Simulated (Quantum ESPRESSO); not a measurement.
# KCuCl2 (invented, CuAu-ordered zincblende type): deformation potentials from strained cells, part 2 of 3

Aim: how do the band edges of KCuCl2 (invented, CuAu-ordered zincblende type) move and split under small strains? The cell was relaxed beforehand at this level; its volume lies 11.9 % under that of the starting entry.

Quantum ESPRESSO 7.5; DFT PBEsol, scalar-relativistic, plane waves, GBRV ultrasoft pseudopotentials.

So far. Step 2 (Ground state): At this level the gap is 1.33 eV on the k-mesh of the self-consistent run, which can miss the band edges. Step 3 (Effective masses): The refined gap is 1.308 eV, 25 meV under the value on the ground-state mesh, which misses an extremum.

## Step 8: Ground state of the strained cell: along x, +1 %

A stretch along x gives the potentials and stresses for that axis.

The cell differs from the one that the last finished run ended in (a 4.133 → 4.217 Å, b 4.133 → 4.175 Å, c 6.147 → 6.209 Å).

Input file relax.in:

```
&control
   calculation = 'relax'
   prefix = 'x'
   outdir = './tmp'
   pseudo_dir = './pseudo'
   tprnfor = .true.
   tstress = .true.
   forc_conv_thr = 1.5d-04
   etot_conv_thr = 1.0d-06
   nstep = 40
/
&system
   ibrav = 0
   nat = 4
   ntyp = 3
   ecutwfc = 45.0
   ecutrho = 270.0
   occupations = 'fixed'
   nbnd = 23
/
&electrons
   conv_thr = 1.0d-10
   mixing_beta = 0.7
   electron_maxstep = 100
/
&ions
/
ATOMIC_SPECIES
 K      39.0983  K.upf
 Cu     63.5460  Cu.upf
 Cl     35.4500  Cl.upf
CELL_PARAMETERS angstrom
     4.216879021    0.000000000    0.000000000
     0.000000000    4.175127744    0.000000000
     0.000000000    0.000000000    6.209476945
ATOMIC_POSITIONS crystal
 K      0.000000000   0.000000000   0.000000000
 Cu     0.500000000   0.500000000   0.500000000
 Cl     0.000000000   0.500000000   0.331610212
 Cl     0.500000000   0.000000000   0.668389788
K_POINTS automatic
 6 6 4 0 0 0
```

Command:

```bash
$ OMP_NUM_THREADS=1 mpirun -n 4 pw.x -nk 4 -in relax.in > relax.out
```

Log:

```text
[banner, memory and clock lines left out]
Program PWSCF v.7.5

     Message from routine setup:
     using ibrav=0 with symmetry is DISCOURAGED, use correct ibrav instead

     G-vector sticks info

     bravais-lattice index     =            0
     lattice parameter (alat)  =       7.9687  a.u.
     unit-cell volume          =     737.7556 (a.u.)^3
     number of atoms/cell      =            4
     number of atomic types    =            3
     number of electrons       =        42.00
[...]
bfgs converged in   7 scf cycles and   6 bfgs steps
     (criteria: energy <  1.0E-06 Ry, force <  1.5E-04 Ry/Bohr)

     End of BFGS Geometry Optimization

     Final energy             =    -527.1489115233 Ry

     File ./tmp/x.bfgs deleted, as requested
Begin final coordinates

ATOMIC_POSITIONS (crystal)
[...]
Cl               0.0000000000        0.5000000000        0.3331787468
Cl               0.5000000000        0.0000000000        0.6681952290
End final coordinates

     XML data file, charge density, pseudopotentials, collected wavefunctions
[key lines of the parts left out:]
!    total energy              =    -527.14891152 Ry
convergence has been achieved in   7 iterations
```

Wall time 2.6 min (4 MPI ranks of Arm Neoverse V2, shared host); peak memory 0.15 GiB; 10 min of CPU time.

The steps of the relaxation:

```
step  energy less that of the first step (eV)  largest force (eV/Å)
   1                                   0.0000                0.0461
   2                                  -0.0001                0.0415
   3                                  -0.0001                0.0365
   4                                  -0.0002                0.0291
   5                                  -0.0003                0.0179
   6                                  -0.0003                0.0035
   7                                  -0.0003                0.0032
```

First to last step the energy falls by 0.000 eV; the largest move, 0.010 Å, is that of Cl3.

## Step 9: Strained cell: along x, +1 %

Input file bands.in:

```
&control
  verbosity = 'high'
   calculation = 'bands'
   prefix = 'x'
   outdir = './tmp'
   pseudo_dir = './pseudo'
/
&system
  nbnd = 28
   ibrav = 0
   nat = 4
   ntyp = 3
   ecutwfc = 45.0
   ecutrho = 270.0
   occupations = 'fixed'
/
&electrons
  diago_full_acc = .true.
  diago_thr_init = 1.0d-9
   conv_thr = 1.0d-10
   mixing_beta = 0.7
   electron_maxstep = 100
/
ATOMIC_SPECIES
 K      39.0983  K.upf
 Cu     63.5460  Cu.upf
 Cl     35.4500  Cl.upf
CELL_PARAMETERS angstrom
     4.216879021    0.000000000    0.000000000
     0.000000000    4.175127744    0.000000000
     0.000000000    0.000000000    6.209476945
ATOMIC_POSITIONS crystal
 K      0.000000000   0.000000000  -0.000992776
 Cu     0.500000000   0.500000000   0.499618800
 Cl     0.000000000   0.500000000   0.333178747
 Cl     0.500000000   0.000000000   0.668195229
K_POINTS crystal
 3
   0.000000000  0.000000000  0.000000000 1
  -0.101839801 -0.101819429  0.000000000 1
  -0.101839801  0.101819429  0.000000000 1
```

Command:

```bash
$ OMP_NUM_THREADS=1 mpirun -n 4 pw.x -nk 4 -in bands.in > bands.out
```

Log:

```text
[banner, memory and clock lines left out]
Program PWSCF v.7.5

     Atomic positions and unit cell read from directory:
     ./tmp/x.save/

     Message from routine setup:
     using ibrav=0 with symmetry is DISCOURAGED, use correct ibrav instead

     Message from routine divide_et_impera:
     suboptimal parallelization: some nodes have no k-points

     G-vector sticks info

     bravais-lattice index     =            0
     lattice parameter (alat)  =       7.9687  a.u.
     unit-cell volume          =     737.7556 (a.u.)^3
     number of atoms/cell      =            4
[...]
-9.3314  -9.0632  -0.3076  -0.2126  -0.1863   0.4454   1.0393   1.1006
     3.1870   3.3758   4.0909   4.1122   4.1947   5.5515   7.5195   9.2477
     9.5011  11.4232  11.8572  11.8795

          k =-0.1018-0.1028 0.0000 (  3768 PWs)   bands (ev):

[...]
9.5748  11.2401  11.5222  11.8859

          k =-0.1018 0.1028 0.0000 (  3768 PWs)   bands (ev):

[...]
-9.3332  -9.0768  -0.5193  -0.2123  -0.0794   0.4482   0.9198   1.1291
     3.2336   3.3542   3.8903   3.9853   4.2608   5.9586   7.8094   9.4386
     9.5748  11.2401  11.5222  11.8859

     XML data file, pseudopotentials, collected wavefunctions
```

It took 3.9 s on 4 MPI ranks; peak memory 0.15 GiB.

From the highest filled level of the list; bands 1 to 21 are filled. Levels at the listed points:

```
     k1       k2  k3  band 19 (eV)  band 20 (eV)  band 21 (eV)  band 22 (eV)  band 23 (eV)  band 24 (eV)
      0        0   0       -0.1699       -0.1486       -0.0661         1.291         3.259         4.987
-0.1018  -0.1018   0       -0.3706       -0.2756             0         1.698         3.549         5.178
-0.1018   0.1018   0       -0.3706       -0.2756             0         1.698         3.549         5.178
```

## Step 10: Ground state of the strained cell: along x, -1 %

The same strain reversed: the difference of the two runs gives the linear term.

The cell differs from the one that the last finished run ended in (a 4.217 → 4.133 Å).

relax.in: that of step 8 with these lines changed.

```diff
@@ -32,3 +32,3 @@
 CELL_PARAMETERS angstrom
-     4.216879021    0.000000000    0.000000000
+     4.133376467    0.000000000    0.000000000
      0.000000000    4.175127744    0.000000000
```

Command:

```bash
$ OMP_NUM_THREADS=1 mpirun -n 4 pw.x -nk 4 -in relax.in > relax.out
```

Log:

```text
[banner, memory and clock lines left out]
Program PWSCF v.7.5

     Message from routine setup:
     using ibrav=0 with symmetry is DISCOURAGED, use correct ibrav instead

     G-vector sticks info

     bravais-lattice index     =            0
     lattice parameter (alat)  =       7.8109  a.u.
     unit-cell volume          =     723.1466 (a.u.)^3
     number of atoms/cell      =            4
     number of atomic types    =            3
     number of electrons       =        42.00
[...]
bfgs converged in  10 scf cycles and   9 bfgs steps
     (criteria: energy <  1.0E-06 Ry, force <  1.5E-04 Ry/Bohr)

     End of BFGS Geometry Optimization

     Final energy             =    -527.1487177062 Ry

     File ./tmp/x.bfgs deleted, as requested
Begin final coordinates

ATOMIC_POSITIONS (crystal)
[...]
Cl               0.0000000000        0.5000000000        0.3299006293
Cl               0.5000000000        0.0000000000        0.6684644902
End final coordinates

     XML data file, charge density, pseudopotentials, collected wavefunctions
[key lines of the parts left out:]
!    total energy              =    -527.14871771 Ry
convergence has been achieved in   9 iterations
```

Elapsed: 3.6 min, on 4 MPI ranks; peak memory 0.15 GiB; 15 min of CPU time.

Relaxation path:

```
step  energy less that of the first step (eV)  largest force (eV/Å)
   1                                   0.0000                0.0531
   2                                  -0.0001                0.0474
   3                                  -0.0002                0.0414
   4                                  -0.0003                0.0323
   5                                  -0.0004                0.0186
   6                                  -0.0004                0.0048
   7                                  -0.0004                0.0045
   8                                  -0.0004                0.0043
   9                                  -0.0004                0.0039
  10                                  -0.0004                0.0033
```

The atoms that moved most (Å):

```
atom     dx     dy      dz  length
 Cl3  0.000  0.000  -0.011   0.011
  K1  0.000  0.000   0.006   0.006
```

The relaxed structure:

```xyz
4
Lattice="4.1334 0.0000 0.0000 0.0000 4.1751 0.0000 0.0000 0.0000 6.2095" Properties=species:S:1:pos:R:3 pbc="T T T"
K     0.0000    0.0000    0.0060
Cu    2.0667    2.0876    3.1089
Cl    0.0000    2.0876    2.0485
Cl    2.0667    0.0000    4.1508
```

First to last step the energy falls by 0.000 eV; the largest move, 0.011 Å, is that of Cl3.

## Step 11: Strained cell: along x, -1 %

bands.in: that of step 9 with these lines changed.

```diff
@@ -28,3 +28,3 @@
 CELL_PARAMETERS angstrom
-     4.216879021    0.000000000    0.000000000
+     4.133376467    0.000000000    0.000000000
      0.000000000    4.175127744    0.000000000
@@ -32,6 +32,6 @@
 ATOMIC_POSITIONS crystal
- K      0.000000000   0.000000000  -0.000992776
- Cu     0.500000000   0.500000000   0.499618800
- Cl     0.000000000   0.500000000   0.333178747
- Cl     0.500000000   0.000000000   0.668195229
+ K      0.000000000   0.000000000   0.000967088
+ Cu     0.500000000   0.500000000   0.500667792
+ Cl     0.000000000   0.500000000   0.329900629
+ Cl     0.500000000   0.000000000   0.668464490
 K_POINTS crystal
```

Command:

```bash
$ OMP_NUM_THREADS=1 mpirun -n 4 pw.x -nk 4 -in bands.in > bands.out
```

Log:

```text
[banner, memory and clock lines left out]
Program PWSCF v.7.5

     Atomic positions and unit cell read from directory:
     ./tmp/x.save/

     Message from routine setup:
     using ibrav=0 with symmetry is DISCOURAGED, use correct ibrav instead

     Message from routine divide_et_impera:
     suboptimal parallelization: some nodes have no k-points

     G-vector sticks info

     bravais-lattice index     =            0
     lattice parameter (alat)  =       7.8109  a.u.
     unit-cell volume          =     723.1466 (a.u.)^3
     number of atoms/cell      =            4
[...]
-9.1315  -8.8535  -0.2185  -0.0773  -0.0628   0.5683   1.1816   1.2411
     3.3305   3.5254   4.2788   4.3009   4.3775   5.7576   7.6633   9.4666
     9.7261  11.6339  12.0851  12.1069

          k =-0.1018-0.1008 0.0000 (  3696 PWs)   bands (ev):

[...]
9.7538  11.4591  11.7348  12.1088

          k =-0.1018 0.1008 0.0000 (  3696 PWs)   bands (ev):

[...]
-9.1340  -8.8679  -0.4062  -0.0859   0.0279   0.5724   1.0555   1.2690
     3.3784   3.5023   4.0761   4.1726   4.4322   6.1730   7.9719   9.7075
     9.7538  11.4591  11.7348  12.1088

     XML data file, pseudopotentials, collected wavefunctions
```

The job ended after 3.7 s (4 MPI ranks; peak memory 0.15 GiB).

From the highest filled level of the list; bands 1 to 21 are filled. Levels at the listed points:

```
     k1       k2  k3  band 19 (eV)  band 20 (eV)  band 21 (eV)  band 22 (eV)  band 23 (eV)  band 24 (eV)
      0        0   0       -0.1534       -0.1313       -0.0548         1.325         3.231         5.034
-0.1018  -0.1018   0       -0.3561       -0.2596             0         1.741          3.54         5.275
-0.1018   0.1018   0       -0.3561       -0.2596             0         1.741          3.54         5.275
```

## Step 12: Ground state of the strained cell: along z, +1 %

A stretch along z gives the potentials and stresses for that axis.

The cell differs from the one that the last finished run ended in (a 4.133 → 4.175 Å, c 6.209 → 6.272 Å).

relax.in: that of step 10 with these lines changed.

```diff
@@ -32,5 +32,5 @@
 CELL_PARAMETERS angstrom
-     4.133376467    0.000000000    0.000000000
+     4.175127744    0.000000000    0.000000000
      0.000000000    4.175127744    0.000000000
-     0.000000000    0.000000000    6.209476945
+     0.000000000    0.000000000    6.271571714
 ATOMIC_POSITIONS crystal
```

Command:

```bash
$ OMP_NUM_THREADS=1 mpirun -n 4 pw.x -nk 4 -in relax.in > relax.out
```

Log:

```text
[banner, memory and clock lines left out]
Program PWSCF v.7.5

     Message from routine setup:
     using ibrav=0 with symmetry is DISCOURAGED, use correct ibrav instead

     G-vector sticks info

     bravais-lattice index     =            0
     lattice parameter (alat)  =       7.8898  a.u.
     unit-cell volume          =     737.7556 (a.u.)^3
     number of atoms/cell      =            4
     number of atomic types    =            3
     number of electrons       =        42.00
[...]
bfgs converged in   6 scf cycles and   5 bfgs steps
     (criteria: energy <  1.0E-06 Ry, force <  1.5E-04 Ry/Bohr)

     End of BFGS Geometry Optimization

     Final energy             =    -527.1489374808 Ry

     File ./tmp/x.bfgs deleted, as requested
Begin final coordinates

ATOMIC_POSITIONS (crystal)
[...]
Cl               0.0000000000        0.5000000000        0.3312596430
Cl               0.5000000000        0.0000000000        0.6687403570
End final coordinates

     XML data file, charge density, pseudopotentials, collected wavefunctions
[key lines of the parts left out:]
!    total energy              =    -527.14893748 Ry
convergence has been achieved in   9 iterations
```

Run time: 96 s. Hardware: 4 MPI ranks; peak memory 0.15 GiB; 6.4 min of CPU time.

## Step 13: Strained cell: along z, +1 %

bands.in: that of step 11 with these lines changed.

```diff
@@ -28,10 +28,10 @@
 CELL_PARAMETERS angstrom
-     4.133376467    0.000000000    0.000000000
+     4.175127744    0.000000000    0.000000000
      0.000000000    4.175127744    0.000000000
-     0.000000000    0.000000000    6.209476945
+     0.000000000    0.000000000    6.271571714
 ATOMIC_POSITIONS crystal
- K      0.000000000   0.000000000   0.000967088
- Cu     0.500000000   0.500000000   0.500667792
- Cl     0.000000000   0.500000000   0.329900629
- Cl     0.500000000   0.000000000   0.668464490
+ K      0.000000000   0.000000000   0.000000000
+ Cu     0.500000000   0.500000000   0.500000000
+ Cl     0.000000000   0.500000000   0.331259643
+ Cl     0.500000000   0.000000000   0.668740357
 K_POINTS crystal
```

Command:

```bash
$ OMP_NUM_THREADS=1 mpirun -n 4 pw.x -nk 4 -in bands.in > bands.out
```

Log:

```text
[banner, memory and clock lines left out]
Program PWSCF v.7.5

     Atomic positions and unit cell read from directory:
     ./tmp/x.save/

     Message from routine setup:
     using ibrav=0 with symmetry is DISCOURAGED, use correct ibrav instead

     Message from routine divide_et_impera:
     suboptimal parallelization: some nodes have no k-points

     G-vector sticks info

     bravais-lattice index     =            0
     lattice parameter (alat)  =       7.8898  a.u.
     unit-cell volume          =     737.7556 (a.u.)^3
     number of atoms/cell      =            4
[...]
-9.3528  -9.0790  -0.3306  -0.1783  -0.1783   0.4449   1.0805   1.0805
     3.2102   3.3900   4.1343   4.1343   4.2170   5.5589   7.5189   9.3013
     9.4554  11.3690  11.8779  11.8779

          k =-0.1018-0.1018 0.0000 (  3770 PWs)   bands (ev):

[...]
9.5881  11.2143  11.5358  11.8843

          k =-0.1018 0.1018 0.0000 (  3770 PWs)   bands (ev):

[...]
-9.3536  -9.0929  -0.5132  -0.1939  -0.0856   0.4492   0.9317   1.1323
     3.2558   3.3683   3.9286   4.0187   4.2711   5.9690   7.8191   9.4394
     9.5881  11.2143  11.5358  11.8843

     XML data file, pseudopotentials, collected wavefunctions
```

Run time: 3.8 s. Hardware: 4 MPI ranks; peak memory 0.15 GiB.

From the highest filled level of the list; bands 1 to 21 are filled. Levels at the listed points:

```
     k1       k2  k3  band 19 (eV)  band 20 (eV)  band 21 (eV)  band 22 (eV)  band 23 (eV)  band 24 (eV)
      0        0   0       -0.1367       -0.1367       -0.0541         1.288         3.248          5.03
-0.1018  -0.1018   0       -0.3425       -0.2524             0         1.698         3.548         5.168
-0.1018   0.1018   0       -0.3425       -0.2524             0         1.698         3.548         5.168
```

## Step 14: Ground state of the strained cell: along z, -1 %

The opposite sign, so that central differences cancel the even orders.

The cell differs from the one that the last finished run ended in (c 6.272 → 6.147 Å).

relax.in: that of step 12 with these lines changed.

```diff
@@ -34,3 +34,3 @@
      0.000000000    4.175127744    0.000000000
-     0.000000000    0.000000000    6.271571714
+     0.000000000    0.000000000    6.147382176
 ATOMIC_POSITIONS crystal
```

Command:

```bash
$ OMP_NUM_THREADS=1 mpirun -n 4 pw.x -nk 4 -in relax.in > relax.out
```

Log:

```text
[banner, memory and clock lines left out]
Program PWSCF v.7.5

     Message from routine setup:
     using ibrav=0 with symmetry is DISCOURAGED, use correct ibrav instead

     G-vector sticks info

     bravais-lattice index     =            0
     lattice parameter (alat)  =       7.8898  a.u.
     unit-cell volume          =     723.1466 (a.u.)^3
     number of atoms/cell      =            4
     number of atomic types    =            3
     number of electrons       =        42.00
[...]
bfgs converged in   5 scf cycles and   4 bfgs steps
     (criteria: energy <  1.0E-06 Ry, force <  1.5E-04 Ry/Bohr)

     End of BFGS Geometry Optimization

     Final energy             =    -527.1487178987 Ry

     File ./tmp/x.bfgs deleted, as requested
Begin final coordinates

ATOMIC_POSITIONS (crystal)
[...]
Cl               0.0000000000        0.5000000000        0.3318658422
Cl               0.5000000000        0.0000000000        0.6681341578
End final coordinates

     XML data file, charge density, pseudopotentials, collected wavefunctions
[key lines of the parts left out:]
!    total energy              =    -527.14871790 Ry
convergence has been achieved in   9 iterations
```

Elapsed: 72 s, on 4 MPI ranks; peak memory 0.15 GiB.

[end of part 2 of 3]

[Launcher and loader lines and one remark on files are left out of these logs.]

[Logs are printed without paths, hosts, clocks, repeated set-up lines and the standing remarks that a program may print on its own settings, such as how far it seeks lower states.]

[Hosts, paths, dates, database ids (printed as entryN), source tags and the programs' standing remarks are cut or masked in the printed files.]
